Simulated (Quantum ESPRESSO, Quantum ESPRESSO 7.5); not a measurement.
# 1T-ZrSSe, 1 layer: a series in the field along the normal

What law, if any, do the results for 1T-ZrSSe, 1 layer follow against the field along the normal?

Main program and level: Quantum ESPRESSO 7.5; plane-wave DFT, PBE, GBRV ultrasoft pseudopotentials (geometry by pw.x at PBE-D3(BJ), GBRV ultrasoft).

### Step 1. Set-up

The cell holds 3 atoms: 1 Se, 1 Zr and 1 S. Cell: a = 3.740 Å, b = 3.740 Å, c = 20.302 Å, α = 90.0°, β = 90.0°, γ = 120.0°. It derives from ZrSSe. Vacuum lies along c.

Set-up: Cell and atoms are relaxed without a field with a D3(BJ) correction and then held. Sawtooth field with dipole correction, 17 Å of vacuum in the starting cell, Fermi-Dirac smearing of 0.002 Ry; bands along a path at each field.

Members -0.05, 0.1, -0.1, 0.2, -0.2, 0.3 and -0.3 took the same steps and show in the table alone.

This sheet is a model structure: its symmetry is held, and its stability is not tested here.

### Step 2. Variable-cell relaxation of the reference

What the set-up leaves free in this member is relaxed.

The input, ref.relax.in:

```
&control
  prefix = 'ref.relax'
  outdir = './out'
  pseudo_dir = './pseudo'
  nstep = 80
  forc_conv_thr = 0.0004
  calculation = 'vc-relax'
  etot_conv_thr = 1e-06
/
&system
  ibrav = 0
  nat = 3
  ntyp = 3
  ecutwfc = 50
  ecutrho = 250
  vdw_corr = 'grimme-d3'
  dftd3_version = 4
  occupations = 'smearing'
  smearing = 'fd'
  degauss = 0.004
/
&electrons
  conv_thr = 1e-09
  mixing_beta = 0.4
  electron_maxstep = 120
  mixing_mode = 'plain'
/
&ions
/
&cell
  cell_dofree = '2Dxy'
  press_conv_thr = 0.3
/
ATOMIC_SPECIES
  Se  78.9710  se_pbe_v1.uspp.F.UPF
  Zr  91.2240  zr_pbe_v1.uspp.F.UPF
  S   32.0600  s_pbe_v1.4.uspp.F.UPF
CELL_PARAMETERS angstrom
  3.74000000000000 0.00000000000000 0.00000000000000
  -1.87000000000000 3.23893501015380 0.00000000000000
  0.00000000000000 0.00000000000000 20.30225777998044
ATOMIC_POSITIONS crystal
  Se  0.666666666700 0.333333333300 0.418672646763
  Zr  0.000000000000 0.000000000000 0.506085620319
  S   0.333333333300 0.666666666700 0.581327353237
K_POINTS automatic
  12 12 1 0 0 0
```

Started as:

```console
$ OMP_NUM_THREADS=1 mpirun -n 4 pw.x -nk 4 -in ref.relax.in > ref.relax.out
```

Log:

```text
Program PWSCF v.7.5 starts
[citation notice left out]

     Parallel version (MPI & OpenMP), running on       4 processor cores
     Number of MPI processes:                 4
     Threads/MPI process:                     1

     MPI processes distributed on     1 nodes
[...]
Current dimensions of program PWSCF are:
     Max number of different atomic species (ntypx) = 10
     Max number of k-points (npk) =  40000
     Max angular momentum in pseudopotentials (lmaxx) =  4
     Message from routine setup:
     using ibrav=0 with symmetry is DISCOURAGED, use correct ibrav instead

     K-points division:     npool     =       4
     Subspace diagonalization in iterative solution of the eigenvalue problem:
     a serial algorithm will be used

     G-vector sticks info
     --------------------
     sticks:   dense  smooth     PW     G-vecs:    dense   smooth      PW
     Sum         859     685    199               110755    79169   12639

     Using Slab Decomposition

     bravais-lattice index     =            0
     lattice parameter (alat)  =       7.0676  a.u.
     unit-cell volume          =    1659.6434 (a.u.)^3
     number of atoms/cell      =            3
     number of atomic types    =            3
     number of electrons       =        24.00
     number of Kohn-Sham states=           16
     kinetic-energy cutoff     =      50.0000  Ry
     charge density cutoff     =     250.0000  Ry
     scf convergence threshold =      1.0E-09
     mixing beta               =       0.4000
     number of iterations used =            8  plain     mixing
     energy convergence thresh.=      1.0E-06
     force convergence thresh. =      4.0E-04
     press convergence thresh. =      3.0E-01
     Exchange-correlation=  SLA  PW   PBX  PBC
                           (   1   4   3   4   0   0   0)
     nstep                     =           80

     celldm(1)=   7.067576  celldm(2)=   0.000000  celldm(3)=   0.000000
     celldm(4)=   0.000000  celldm(5)=   0.000000  celldm(6)=   0.000000

     crystal axes: (cart. coord. in units of alat)
               a(1) = (   1.000000   0.000000   0.000000 )
               a(2) = (  -0.500000   0.866025   0.000000 )
               a(3) = (   0.000000   0.000000   5.428411 )

     reciprocal axes: (cart. coord. in units 2 pi/alat)
               b(1) = (  1.000000  0.577350 -0.000000 )
               b(2) = (  0.000000  1.154701  0.000000 )
               b(3) = (  0.000000 -0.000000  0.184216 )

     PseudoPot. # 1 for Se read from file:
     ./pseudo/se_pbe_v1.uspp.F.UPF
     Pseudo is Ultrasoft + core correction, Zval =  6.0
     Generated by new atomic code, or converted to UPF format
     Using radial grid of  877 points,  6 beta functions with:
                l(1) =   0
                l(2) =   0
                l(3) =   1
                l(4) =   1
                l(5) =   2
                l(6) =   2
     Q(r) pseudized with  8 coefficients,  rinner =    1.300   1.300   1.300
                                                       1.300   1.300

     PseudoPot. # 2 for Zr read from file:
     ./pseudo/zr_pbe_v1.uspp.F.UPF
     Pseudo is Ultrasoft + core correction, Zval = 12.0
     Generated by new atomic code, or converted to UPF format
     Using radial grid of  887 points,  6 beta functions with:
                l(1) =   0
                l(2) =   0
                l(3) =   1
                l(4) =   1
                l(5) =   2
                l(6) =   2
     Q(r) pseudized with  6 coefficients,  rinner =    1.200   1.200   1.200
                                                       1.200   1.200

     PseudoPot. # 3 for S  read from file:
     ./pseudo/s_pbe_v1.4.uspp.F.UPF
     Pseudo is Ultrasoft + core correction, Zval =  6.0
     Generated by new atomic code, or converted to UPF format
     Using radial grid of  907 points,  6 beta functions with:
                l(1) =   0
                l(2) =   0
                l(3) =   1
                l(4) =   1
                l(5) =   2
                l(6) =   2
     Q(r) pseudized with  8 coefficients,  rinner =    1.300   1.300   1.300
                                                       1.300   1.300

     atomic species   valence    mass     pseudopotential
     Se                6.00    78.97100     Se( 1.00)
     Zr               12.00    91.22400     Zr( 1.00)
     S                 6.00    32.06000     S ( 1.00)

      6 Sym. Ops. (no inversion) found

   Cartesian axes

     site n.     atom                  positions (alat units)
         1        Se     tau(   1) = (   0.5000000   0.2886751   2.2727273  )
         2        Zr     tau(   2) = (   0.0000000   0.0000000   2.7472408  )
         3        S      tau(   3) = (  -0.0000000   0.5773503   3.1556839  )

     --------------------------------------------
     DFT-D3 Dispersion Correction (3-body terms):
     --------------------------------------------
       Reference C6 values for interpolation:

         atom   Coordination number   C6
         S          0.000           268.01
         S          0.995           261.99
         S          1.990           251.62
         Se         0.000           427.35
         Se         0.990           427.57
         Se         1.981           421.05
         Zr         0.000          3645.44
         Zr         1.935          1137.36
         Zr         3.911           917.38

       Values used:

         atom   Coordination number  R0_AB[au]  C6      C8
         Se         3.114            3.332    421.05  29958.36
         Zr         8.626            3.836    917.38 152111.45
         S          3.048            3.128    251.62  12327.26

         Molecular C6 ( Ry / a.u.^6 ) =      4429.38

     number of k points=    19  Fermi-Dirac smearing, width (Ry)=  0.0040
                       cart. coord. in units 2pi/alat
        k(    1) = (   0.0000000   0.0000000   0.0000000), wk =   0.0138889
        k(    2) = (   0.0000000   0.0962250   0.0000000), wk =   0.0833333
        k(    3) = (   0.0000000   0.1924501   0.0000000), wk =   0.0833333
        k(    4) = (   0.0000000   0.2886751   0.0000000), wk =   0.0833333
        k(    5) = (   0.0000000   0.3849002   0.0000000), wk =   0.0833333
        k(    6) = (   0.0000000   0.4811252   0.0000000), wk =   0.0833333
        k(    7) = (   0.0000000  -0.5773503   0.0000000), wk =   0.0416667
        k(    8) = (   0.0833333   0.1443376   0.0000000), wk =   0.0833333
        k(    9) = (   0.0833333   0.2405626   0.0000000), wk =   0.1666667
        k(   10) = (   0.0833333   0.3367877   0.0000000), wk =   0.1666667
[...]
number of bfgs steps    =   3
[...]
new trust radius        =       0.0286588390 bohr
[...]
!    total energy              =    -167.23197274 Ry
[...]
Total force =     0.000100     Total SCF correction =     0.000021
[...]
number of bfgs steps    =   4
[...]
new trust radius        =       0.0018493641 bohr
[...]
!    total energy              =    -167.23197689 Ry
[...]
Total force =     0.000667     Total SCF correction =     0.000004
[...]
number of bfgs steps    =   5
[...]
new trust radius        =       0.0020343005 bohr
[...]
!    total energy              =    -167.23198108 Ry
[...]
Total force =     0.000913     Total SCF correction =     0.000006
[...]
number of bfgs steps    =   6
[...]
new trust radius        =       0.0030514508 bohr
[...]
!    total energy              =    -167.23198701 Ry
[...]
Total force =     0.001029     Total SCF correction =     0.000006
[...]
number of bfgs steps    =   7
[...]
new trust radius        =       0.0045771762 bohr
[...]
!    total energy              =    -167.23199437 Ry
[...]
Total force =     0.000963     Total SCF correction =     0.000013
[...]
number of bfgs steps    =   8
[...]
new trust radius        =       0.0068657643 bohr
[...]
!    total energy              =    -167.23200070 Ry
[...]
Total force =     0.000551     Total SCF correction =     0.000013
[...]
number of bfgs steps    =   9
[...]
new trust radius        =       0.0018565855 bohr
[...]
Self-consistent Calculation

     iteration #  1     ecut=    50.00 Ry     beta= 0.40
     Davidson diagonalization with overlap
     ethr =  1.00E-06,  avg # of iterations =  2.0

     Threshold (ethr) on eigenvalues was too large:
     Diagonalizing with lowered threshold

     Davidson diagonalization with overlap
     ethr =  1.52E-09,  avg # of iterations =  5.2

     negative rho (up, down):  6.275E-02 0.000E+00

     total cpu time spent up to now is      181.5 secs

     total energy              =    -167.23200140 Ry
     estimated scf accuracy    <       0.00000014 Ry

[...]
iteration #  8     ecut=    50.00 Ry     beta= 0.40
[...]
negative rho (up, down):  6.275E-02 0.000E+00

[...]
End of self-consistent calculation

          k = 0.0000 0.0000 0.0000 (  9825 PWs)   bands (ev):

   -51.1403 -29.1969 -29.0657 -29.0657 -14.7501 -13.7409  -5.9828  -4.7055
    -4.7055  -3.0749  -1.8395  -1.8395  -0.5978  -0.5978   0.1466   2.8793

          k =-0.0000 0.0972 0.0000 (  9833 PWs)   bands (ev):

   -51.1391 -29.1933 -29.0818 -29.0691 -14.6828 -13.7425  -5.8947  -4.8794
    -4.6705  -2.9222  -2.3722  -2.0798  -0.5220  -0.3207   0.2857   2.4699

          k =-0.0000 0.1945 0.0000 (  9870 PWs)   bands (ev):

   -51.1361 -29.1836 -29.1255 -29.0786 -14.4956 -13.7452  -5.6572  -5.1825
    -4.5884  -3.4314  -2.6274  -2.4691  -0.6212   0.1612   0.5689   2.0702

          k =-0.0000 0.2917 0.0000 (  9898 PWs)   bands (ev):

   -51.1319 -29.1871 -29.1678 -29.0915 -14.2375 -13.7370  -5.5603  -5.2122
    -4.5194  -4.3353  -2.7492  -2.6847  -0.8416   0.5608   0.8197   2.1941

          k =-0.0000 0.3890 0.0000 (  9904 PWs)   bands (ev):

   -51.1277 -29.2441 -29.1556 -29.1043 -14.0163 -13.6698  -5.8541  -5.1486
    -4.5868  -4.5138  -3.0204  -2.8636  -1.0405   0.8245   1.0616   2.7815

          k =-0.0000 0.4862 0.0000 (  9920 PWs)   bands (ev):

   -51.1246 -29.2862 -29.1457 -29.1137 -13.9365 -13.5193  -6.2667  -5.1216
    -4.5501  -4.4396  -3.3167  -2.8713  -1.1670   0.9902   1.2820   3.1278

[...]
the Fermi energy is    -1.5552 ev

!    total energy              =    -167.23200143 Ry
     estimated scf accuracy    <          2.4E-13 Ry
     smearing contrib. (-TS)   =      -0.00000879 Ry
     internal energy E=F+TS    =    -167.23199264 Ry

     The total energy is F=E-TS. E is the sum of the following terms:
     one-electron contribution =    -711.58975969 Ry
     hartree contribution      =     356.01474723 Ry
     xc contribution           =     -55.94721443 Ry
     ewald contribution        =     244.34707228 Ry
     DFT-D3 Dispersion         =      -0.05683803 Ry

     convergence has been achieved in   8 iterations

     negative rho (up, down):  6.275E-02 0.000E+00

     Forces acting on atoms (cartesian axes, Ry/au):

     atom    1 type  1   force =    -0.00000000    0.00000000    0.00014305
     atom    2 type  2   force =     0.00000000    0.00000000    0.00001894
     atom    3 type  3   force =     0.00000000    0.00000000   -0.00016199

     Total force =     0.000217     Total SCF correction =     0.000001

     Computing stress (Cartesian axis) and pressure

     negative rho (up, down):  6.275E-02 0.000E+00
          total   stress  (Ry/bohr**3)                   (kbar)     P=       -0.08
  -0.00000044  -0.00000000  -0.00000000           -0.06       -0.00       -0.00
  -0.00000000  -0.00000044   0.00000000           -0.00       -0.06        0.00
   0.00000000  -0.00000000  -0.00000078            0.00       -0.00       -0.12

     Energy error            =      7.3E-07 Ry
     Gradient error          =      1.6E-04 Ry/Bohr
     Cell gradient error     =      6.4E-02 kbar

     bfgs converged in  11 scf cycles and  10 bfgs steps
     (criteria: energy <  1.0E-06 Ry, force <  4.0E-04 Ry/Bohr, cell <  3.0E-01 kbar)

     End of BFGS Geometry Optimization

     Final enthalpy           =    -167.2320014284 Ry

     File ./out/ref.relax.bfgs deleted, as requested
Begin final coordinates
     new unit-cell volume =   1625.17769 a.u.^3 (   240.82649 Ang^3 )
     density =      1.39458 g/cm^3

CELL_PARAMETERS (angstrom)
   3.700962126   0.000000000   0.000000000
  -1.850481063   3.205127220   0.000000000
   0.000000000   0.000000000  20.302257780

ATOMIC_POSITIONS (crystal)
Se               0.6666666667        0.3333333333        0.4249202784
Zr              -0.0000000000       -0.0000000000        0.5061044377
S                0.3333333333        0.6666666667        0.5750609042
End final coordinates

[...]
Final scf calculation at the relaxed structure.
     The G-vectors are recalculated for the final unit cell
     Results may differ from those at the preceding step.

     G-vector sticks info
     --------------------
     sticks:   dense  smooth     PW     G-vecs:    dense   smooth      PW
     Sum         847     673    199               108775    77681   12447

     Using Slab Decomposition

     bravais-lattice index     =            0
     lattice parameter (alat)  =       7.0676  a.u.
     unit-cell volume          =    1625.1777 (a.u.)^3
     number of atoms/cell      =            3
     number of atomic types    =            3
     number of electrons       =        24.00
     number of Kohn-Sham states=           16
     kinetic-energy cutoff     =      50.0000  Ry
     charge density cutoff     =     250.0000  Ry
     scf convergence threshold =      1.0E-11
     mixing beta               =       0.4000
     number of iterations used =            8  plain     mixing
     press convergence thresh. =      3.0E-01
     Exchange-correlation=  SLA  PW   PBX  PBC
                           (   1   4   3   4   0   0   0)

     celldm(1)=   7.067576  celldm(2)=   0.000000  celldm(3)=   0.000000
     celldm(4)=   0.000000  celldm(5)=   0.000000  celldm(6
```

The job ended after 3.7 min (4 MPI ranks of Intel Xeon Platinum 8375C at 2.90GHz (Ice Lake), shared host; peak memory 0.88 GiB; 15 min of CPU time).

Relaxation path:

```csv
step,energy less that of the first step (eV),largest force (eV/Å),volume (Å³)
1,0.0000,1.4023,245.93
2,-0.0868,1.0999,244.42
3,-0.1581,0.7541,242.76
4,-0.2119,0.1905,240.31
5,-0.2150,0.0020,239.62
6,-0.2150,0.0124,239.73
7,-0.2151,0.0169,239.85
8,-0.2152,0.0191,240.03
9,-0.2153,0.0179,240.31
10,-0.2154,0.0104,240.72
11,-0.2154,0.0042,240.83
12,-0.2153,0.0042,240.83
```

```csv
cell as run,before,after,change
a (Å),3.740,3.701,-1.0 %
b (Å),3.740,3.701,-1.0 %
```

The atoms that moved most (Å, along periodic axes as changes of fractional coordinates times the final cell, across vacuum about the mean position):

```csv
atom,dx,dy,dz,length
S3,0.000,0.000,-0.127,0.127
Se1,0.000,0.000,0.127,0.127
```

Final coordinates:

```
CELL_PARAMETERS angstrom
3.70096 0.00000 0.00000
-1.85048 3.20513 0.00000
0.00000 0.00000 20.30226
ATOMIC_POSITIONS crystal
Se 0.66667 0.33333 0.42492
Zr 0.00000 0.00000 0.50610
S 0.33333 0.66667 0.57506
```

 The last row is no step: it is a fresh SCF in the final cell with a new plane-wave basis, +0 meV from the row before.

Numbers from this step:

* free energy: -2275.3073 eV
* energy at zero smearing: -2275.3072 eV
* Fermi energy: -1.555 eV

[end of part 1 of 4]

[Logs are printed without paths, hosts, clocks, repeated set-up lines and the standing remarks that a program may print on its own settings, such as how far it seeks lower states.]

[Hosts, paths, dates, database ids (printed as entryN), source tags and the programs' standing remarks are cut or masked in the printed files.]

[Maps of the electrostatic potential energy from the unnamed code leave out the sawtooth potential of an applied field or a dipole correction, so their vacuum need not be flat; planar profiles and work functions include it.]
